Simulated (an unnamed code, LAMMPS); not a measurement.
# Li+ BF4- in tetrahydrofuran and fluoroethylene carbonate at 300 K (159 atoms): cheaper and dearer calculations compared, part 3 of 3

One fixed geometry of Li+ BF4- in tetrahydrofuran and fluoroethylene carbonate at 300 K (159 atoms) is solved on a ladder of settings. A setting counts as converged where the r.m.s. difference of forces stays under 1 % of the r.m.s. force.

unnamed code; Kohn-Sham DFT, PBE+D3(BJ), PAW (set soft_2), plane waves.

The cell: 41 C, 26 O, 61 H, 23 F, 4 B and 4 Li. The network of contacts between molecules at the start is that of the classical potential that made the cell. The density was typed from a rule of thumb and may lie off the real one at this temperature. Only the Γ point is sampled, in a cell whose shortest periodic width is 12 Å.

So far. Step 10 (Own harder PAW set (1050 eV)): Forces differ from the reference by 12 meV/Å r.m.s., 1.3 % of their size; the pressure by +0.037 GPa and the gap by +0.0083 eV. It took 1.8 min and 17 cycles; the reference's time can't be set against it, since the two runs asked for unlike analyses. Step 11 (Changed: scf.algorithm = "density_mixing"): Forces differ from the reference by 0 meV/Å r.m.s., 0 % of their size. The change had no effect here: energy, forces and cycles are those of the reference.

## 13. The reference in detail

The comparisons rest on this run, so its electronic structure is set out here.

Neighbours are counted within 1.34 Å (H-C), 1.85 Å (C-C), 1.73 Å (C-O), 1.62 Å (C-F), 2.48 Å (O-Li), 1.72 Å (F-B), 2.16 Å (F-Li).

Length of the force by element and coordination:

```csv
element,coordination,atoms,mean length of the force (eV/Å),spread,least,most
B,all,4,1.94,0.551,1.04,2.54
C,all,41,2.02,0.961,0.278,4.05
C,3,7,2.53,1.08,1.28,3.81
C,4,34,1.92,0.898,0.278,4.05
F,all,23,1.49,0.721,0.178,2.64
F,1,20,1.47,0.759,0.178,2.64
F,2,3,1.61,0.352,1.24,2.09
H,all,61,0.944,0.599,0.139,3.18
Li,all,4,0.470,0.186,0.298,0.785
Li,3,3,0.495,0.209,0.298,0.785
Li,4,1,0.395,0,0.395,0.395
O,all,26,1.69,0.754,0.443,3.25
O,1,1,1.71,0,1.71,1.71
O,2,21,1.85,0.732,0.443,3.25
O,3,4,0.856,0.256,0.523,1.15
```

Löwdin charges by element and coordination (they lack the spilled electrons, 0.041 e an atom on average):

```csv
element,coordination,atoms,mean charge (e),spread,least,most
B,all,4,0.875,0.0189,0.848,0.896
C,all,41,0.0898,0.357,-0.323,0.730
C,3,7,0.720,0.0073,0.706,0.730
C,4,34,-0.0399,0.235,-0.323,0.392
F,all,23,-0.347,0.0611,-0.437,-0.241
F,1,20,-0.337,0.0585,-0.406,-0.241
F,2,3,-0.415,0.0206,-0.437,-0.388
H,all,61,0.202,0.0248,0.16,0.257
Li,all,4,0.789,0.0098,0.778,0.800
Li,3,3,0.791,0.0098,0.778,0.800
Li,4,1,0.780,0,0.780,0.780
O,all,26,-0.316,0.0733,-0.417,-0.210
O,1,1,-0.378,0,-0.378,-0.378
O,2,21,-0.302,0.0743,-0.417,-0.210
O,3,4,-0.377,0.0183,-0.399,-0.358
```

Density of states as counts of states in windows of 1 eV (from the Fermi level), total and the larger projections:

```csv
from (eV),to (eV),total,C p,F p,H s,C s
-18,-15,0.0,0.0,0.0,0.0,0.0
-15,-14,12.5,1.9,0.2,1.9,6.3
-14,-13,11.6,1.4,0.4,1.5,5.5
-13,-12,9.9,0.9,0.0,2.0,5.3
-12,-11,14.0,3.3,0.9,1.3,2.8
-11,-10,11.5,3.3,0.6,0.1,1.1
-10,-9,12.3,3.8,0.5,2.2,2.7
-9,-8,37.4,12.4,6.7,4.7,3.8
-8,-7,26.0,7.3,6.7,2.7,0.8
-7,-6,54.1,16.9,13.6,5.5,0.7
-6,-5,37.8,8.2,14.0,2.8,0.5
-5,-4,54.7,15.8,15.2,7.3,0.6
-4,-3,57.7,11.3,27.6,4.1,0.3
-3,-2,77.8,17.2,26.5,6.5,0.4
-2,-1,32.8,4.5,13.6,3.1,0.1
-1,0,8.0,1.0,0.0,1.7,0.0
0,1,2.0,0.3,0.0,0.4,0.0
1,3,0.0,0.0,0.0,0.0,0.0
3,4,3.4,1.7,0.0,0.1,0.1
4,5,12.8,5.9,0.1,0.9,0.4
```

With fixed occupations the program's Fermi level is the highest filled level; weight inside the gap is the broadening of levels at its edges.

Between -26 and -18 eV lie 95 more states.

Not all projections were asked for or kept, so they needn't add up to the total.

The levels nearest the highest filled one (over half full), pooled over k-points and spins:

```csv
level less the highest filled one (eV),occupation
-1.44,2
-0.451,2
-0.210,2
-0.118,2
-0.116,2
0,2
3.90,0
3.92,0
4.07,0
4.15,0
4.27,0
4.34,0
```

Electrostatic potential energy in the ac plane at fractional y = 0.161, with atoms of C and H and F and O and B within 0.2 Å of it. With pseudopotentials it is smooth inside the atoms' cores, unlike the true potential.

Values in eV, 13 rows by 16 columns, each cell a mean:
```
  5   2  -2   1   0  -8  -6   4   6   7   7   7   7   7   6   6
  6   5   5   5   5   2   2   3   6   7   7   5   1   5   7   6
  6   5  -7  -3   4   6   5   4   5   6   6  -5 -27  -7   1   7
  6   5  -2   0   4   5   3   0   5   6   6  -4 -23 -25 -33   5
  6   5   5   4   2   5   1  -9   4   5   6   6   5   4   2   6
  5   5   5   4   1   4   5   4   4   4   5   5   6   6   6   6
  4   4   5   5   5   5   4   3   4   4   3  -4   3   5   6   5
  3   4   5   4 -18 -10   3   1   2   4   2 -18 -17   1   4   3
  5   5   5   4 -20 -19  -4  -3 -28 -11   5   1 -19 -19   1   4
  4   5   5   5   3 -15 -25 -17 -28  -6   5   1 -27 -21   0   2
  4   4   4   5   5 -11 -23 -17 -11   4   5   2  -7   3   4   2
  4   0  -9   3   6   6   5   4   4   6   6   5   5   5   5   5
  4 -14 -39 -18 -14   3   3   5   6   6   6   6   6   6   6   5
```
Columns run along a (12.3 Å; values clipped at the 3rd and 97th percentile), rows up along c (12.3 Å). Atoms in or near the plane, at fractional coordinates: C at (0.14, 0.03), C at (0.81, 0.30), H at (0.76, 0.23), H at (0.71, 0.44), H at (0.17, 0.77), F at (0.29, 0.38), O at (0.54, 0.31), O at (0.38, 0.22), B at (0.77, 0.77), F at (0.88, 0.72).

Valence density in the ac plane at fractional y = 0.161, with atoms of C and H and F and O and B within 0.2 Å of it. It is the smooth field of the valence electrons, not physical close to the nuclei.

Values in units of 1e0 e/Å³, 13 rows by 16 columns, each cell a mean:
```
0.1 0.2 0.4 0.5 0.6 0.3 0.2 0.0 0.0 0.0 0.0 0.0 0.1 0.0 0.0 0.0
0.0 0.0 0.0 0.0 0.1 0.1 0.3 0.5 0.1 0.0 0.0 0.2 0.7 0.2 0.0 0.0
0.0 0.0 0.6 0.5 0.1 0.1 0.2 0.3 0.1 0.0 0.1 0.4 0.6 0.6 0.6 0.1
0.0 0.0 0.4 0.4 0.1 0.0 0.2 0.5 0.1 0.0 0.1 0.4 0.5 3.2 6.5 0.3
0.0 0.0 0.1 0.2 0.2 0.1 0.5 1.2 0.2 0.0 0.0 0.1 0.1 0.3 0.6 0.1
0.0 0.0 0.0 0.1 0.2 0.0 0.0 0.1 0.0 0.0 0.0 0.0 0.0 0.0 0.0 0.0
0.0 0.0 0.0 0.0 0.1 0.0 0.0 0.1 0.0 0.0 0.1 0.4 0.2 0.2 0.1 0.0
0.1 0.0 0.0 0.2 3.4 2.0 0.1 0.2 0.2 0.1 0.2 1.2 1.0 0.3 0.1 0.1
0.0 0.0 0.0 0.2 3.9 2.4 0.4 0.5 3.5 1.7 0.1 0.3 1.3 1.1 0.3 0.1
0.0 0.0 0.0 0.0 0.1 1.6 2.6 1.0 2.5 1.0 0.1 0.3 1.6 1.1 0.4 0.2
0.0 0.0 0.1 0.0 0.1 1.7 2.9 0.9 0.6 0.1 0.0 0.1 0.4 0.1 0.1 0.1
0.0 0.4 0.9 0.2 0.1 0.1 0.1 0.1 0.2 0.1 0.0 0.0 0.0 0.0 0.0 0.0
0.1 0.8 1.6 1.5 1.6 0.2 0.0 0.0 0.0 0.0 0.0 0.0 0.0 0.0 0.0 0.0
```
Columns run along a (12.3 Å), rows up along c (12.3 Å). Atoms in or near the plane, at fractional coordinates: C at (0.14, 0.03), C at (0.81, 0.30), H at (0.76, 0.23), H at (0.71, 0.44), H at (0.17, 0.77), F at (0.29, 0.38), O at (0.54, 0.31), O at (0.38, 0.22), B at (0.77, 0.77), F at (0.88, 0.72).

Mean Löwdin charges: B +0.88, C +0.09, F -0.35, H +0.20, Li +0.79, O -0.32 e (they miss 1.1 % of the electrons, so they add up to more than the cell's charge).

## 14. Distances and neighbours

These statistics describe the geometry on which the runs were made.

Density 1.31 g/cm³, 11.75 Å³ an atom.

Pair distribution functions g(r), in bins of 0.2 Å:

```csv
r (Å),total,H-H,H-C,H-O,H-F,H-B,H-Li
1.00,1.71,0.00,8.65,0.00,0.00,0.00,0.00
1.20,1.58,0.00,6.55,0.00,0.00,0.00,0.00
1.40,2.12,0.00,0.00,0.00,0.00,0.00,0.00
1.60,0.34,0.29,0.00,0.00,0.00,0.00,0.00
1.80,0.56,3.13,0.00,0.00,0.00,0.00,0.00
2.00,0.83,0.09,0.84,3.64,0.92,0.00,0.00
2.20,1.88,0.55,4.26,1.02,0.10,0.00,0.00
2.40,0.97,2.15,0.06,0.09,0.91,0.00,0.00
2.60,0.61,1.68,0.59,0.62,1.25,0.00,0.00
2.80,0.75,1.67,0.57,1.08,0.75,0.00,0.76
3.00,0.91,1.27,0.99,1.20,0.96,0.00,1.35
3.20,1.00,0.27,1.41,1.58,0.98,1.52,1.51
3.40,0.88,0.83,1.12,0.61,0.78,0.80,0.79
3.60,0.61,0.64,0.55,0.65,0.45,0.73,1.20
3.80,0.97,1.14,0.84,0.65,1.06,0.86,0.00
4.00,0.94,1.29,0.69,0.71,1.06,2.50,0.78
4.20,0.99,1.09,0.86,1.05,0.90,1.94,1.21
4.40,0.97,1.00,0.83,0.94,1.18,0.96,0.47
4.60,0.99,0.77,0.93,0.91,1.35,0.84,0.42
4.80,1.05,1.01,1.12,1.03,0.97,0.94,0.93
5.00,1.06,1.08,0.95,0.90,1.09,1.47,2.06
5.20,1.14,1.08,1.17,0.98,1.13,1.01,0.90
5.40,1.11,1.04,1.01,1.13,1.07,0.63,1.45
5.60,0.99,0.70,1.10,0.90,0.77,1.15,0.96
5.80,1.07,1.13,1.06,0.96,1.05,1.18,1.28
6.00,0.98,0.98,0.89,0.95,1.15,0.33,1.27
```

Bonds by pair of elements; cutoffs follow the first minimum of g(r), held within bounds set by covalent radii, and pairs that aren't listed don't count as bonded:

```csv
pair A-B,cutoff (Å),bonds,mean length (Å),spread (Å),shortest (Å),B about A,A about B
H-C,1.34,61,1.09,0.028,1.02,1,1.49
C-C,1.85,22,1.50,0.023,1.46,1.07,1.07
C-O,1.73,45,1.37,0.073,1.18,1.10,1.73
C-F,1.62,7,1.36,0.024,1.32,0.171,0.304
O-Li,2.48,10,1.94,0.068,1.86,0.385,2.5
F-B,1.72,16,1.40,0.029,1.35,0.696,4
F-Li,2.16,3,1.99,0.091,1.89,0.13,0.75
```

How many atoms have how many bonded neighbours:

```csv
element,mean,1,2,3,4
B,4,0,0,0,4
C,3.83,0,0,7,34
F,1.13,20,3,0,0
H,1,61,0,0,0
Li,3.25,0,0,3,1
O,2.12,1,21,4,0
```

Bond angles (no mean is given where the spread exceeds 20°):

```csv
angle,count,mean (°),spread (°)
C-C-H,81,112,4.3
H-C-O,41,109,4
H-C-H,27,109,4
C-C-O,24,105,3.8
F-B-F,24,109,6.6
```

Bond length by coordination (bonds to H left out):

```csv
element,coordination,atoms,mean bond length (Å)
C,3,7,1.32
C,4,34,1.46
F,1,20,1.38
F,2,3,1.71
Li,3,3,1.95
Li,4,1,1.94
O,1,1,1.18
O,2,21,1.45
O,3,4,1.60
```

Rings of the network by King's shortest-path rule, up to 12 atoms, one path for each pair of neighbours; H, halogens, alkali and alkaline-earth atoms are left out, and the last column divides by all other atoms, bonded or not:

```csv
ring size (atoms),rings,per network atom
5,12,0.169
```

Counting bonds as in the table, all B atoms have 4, 83 % of C atoms have 4, 87 % of F atoms have 1 and all H atoms have 1 bonded neighbour. The C-C-H angle averages 112° with a spread of 4°. All rings counted have 5 atoms.

A closer look about C42, which bears the longest force: 18 atoms, nearest first, numbered in the order of the input, with positions taken from that point.

```csv
atom,x,y,z,distance (Å),bonds,Löwdin charge (e),Fx,Fy,Fz (eV/Å)
C42,0.00,0.00,0.00,0.00,4,-0.06,3.62,-0.61,1.70
H50,1.07,0.28,-0.15,1.11,1,0.21,-0.29,-0.50,-0.21
H49,0.03,-0.91,0.66,1.13,1,0.17,-0.28,0.61,-0.35
O43,-0.51,1.15,0.71,1.44,3,-0.36,0.75,-0.72,0.23
C41,-0.74,-0.18,-1.26,1.47,4,-0.29,-1.16,-1.41,-0.85
H48,-1.51,-0.93,-1.09,2.08,1,0.18,-0.34,-0.46,0.05
H47,-0.17,-0.59,-2.10,2.19,1,0.20,0.46,0.37,-0.10
C44,-1.67,1.42,0.04,2.19,4,-0.04,-2.13,3.10,-0.19
C40,-1.46,1.11,-1.42,2.32,4,-0.27,-0.05,1.47,-0.74
H51,-2.47,0.83,0.47,2.64,1,0.16,-0.77,-0.26,-0.02
H46,-0.79,1.91,-1.89,2.80,1,0.16,-1.03,-0.77,0.33
Li159,0.38,1.84,2.33,3.00,4,0.78,0.18,-0.26,-0.23
H52,-1.96,2.52,0.13,3.19,1,0.17,0.33,-0.90,0.32
F137,1.54,0.42,2.79,3.21,2,-0.44,0.45,0.19,-1.42
H45,-2.49,1.07,-1.84,3.28,1,0.19,0.71,-0.02,-0.46
F96,-2.59,-1.00,1.84,3.33,1,-0.24,1.24,-0.04,-0.17
F148,2.87,-1.09,-1.45,3.39,1,-0.37,-0.39,-0.37,-0.09
O89,1.45,2.92,-1.16,3.46,2,-0.26,0.23,0.07,0.85
```

The column of bonds counts only the pairs H-C within 1.34 Å, C-C within 1.85 Å, C-O within 1.73 Å, C-F within 1.62 Å, O-Li within 2.48 Å, F-B within 1.72 Å, F-Li within 2.16 Å; other neighbours, such as metal atoms beside each other in a compound, aren't counted, and periodic images can show an atom twice.

## 15. Summary of results

```yaml
free_energy_per_atom: -289.6867 eV/atom
pressure: 2.463 GPa
r_m_s_force_component: 0.9724 eV/Å
spacing_of_highest_filled_and_lowest_empty_level: 3.901 eV
wall_time_of_the_7_dft_runs: 4 min
```

**Reading.** Tightening the reference moves its forces by 0.47 % with a cutoff of 500 eV and 0.0011 % with the preset high at the same cutoff, within the tolerance. No finished run tests a denser k-mesh on its own, so convergence there is open. Scf.algorithm = "density_mixing" had no effect here: forces stay within 0.002 meV/Å and the energy within 0.002 meV/atom. Among the changes of functional, dispersion, potentials or spin set against this reference, functional PBEsol+D3(BJ) moves the forces most, by 158 meV/Å r.m.s. (16 %).

The highest filled and lowest empty levels differ by 3.90 eV (at Γ alone); a semilocal functional tends to put such gaps too low. In a disordered cell it changes from sample to sample and from frame to frame. Counting bonds as in the table, all B atoms have 4, 83 % of C atoms have 4, 87 % of F atoms have 1 and all H atoms have 1 bonded neighbour.

**Limits.** The force components of 0.97 eV/Å r.m.s. hold both thermal displacement and the mismatch between the potential that made the cell and DFT, above all in bond lengths inside molecules. The pressure of 2.5 GPa is that of one thermal frame, in which the classical model's bond lengths enter as well as the volume, without the kinetic term and with the strain of bonds inside molecules.

Wall times in the study that this comes from, which may hold more runs than are used here (Li4B4H61C41O26F23, 159 atoms), on shared hosts:

| program | run | level | k-mesh | cutoff | hardware | runs | wall time |
| --- | --- | --- | --- | --- | --- | --- | --- |
| unnamed code | SCF and DOS | PBE+D3(BJ) | 1×1×1 | 420 eV | 8 threads of Intel Xeon Platinum 8259CL at 2.50GHz (Skylake/Cascade Lake) | 3 | 19 to 24 s each |
| unnamed code | SCF and DOS | PBE+D3(BJ) | 1×1×1 | 500 eV | 8 threads of Intel Xeon Platinum 8259CL at 2.50GHz (Skylake/Cascade Lake) | 1 | 24 s |
| unnamed code | SCF and DOS | PBEsol+D3(BJ) | 1×1×1 | 420 eV | 8 threads of Intel Xeon Platinum 8259CL at 2.50GHz (Skylake/Cascade Lake) | 1 | 19 s |
| unnamed code | SCF and DOS | PBE | 1×1×1 | 420 eV | 8 threads of Intel Xeon Platinum 8259CL at 2.50GHz (Skylake/Cascade Lake) | 1 | 20 s |
| unnamed code | SCF and DOS | PBE+D3(BJ) | 1×1×1 | 1050 eV | 8 threads of Intel Xeon Platinum 8259CL at 2.50GHz (Skylake/Cascade Lake) | 1 | 1.8 min |

[Logs are printed without paths, hosts, clocks, repeated set-up lines and the standing remarks that a program may print on its own settings, such as how far it seeks lower states.]

[Hosts, paths, dates, database ids (printed as entryN), source tags and the programs' standing remarks are cut or masked in the printed files.]
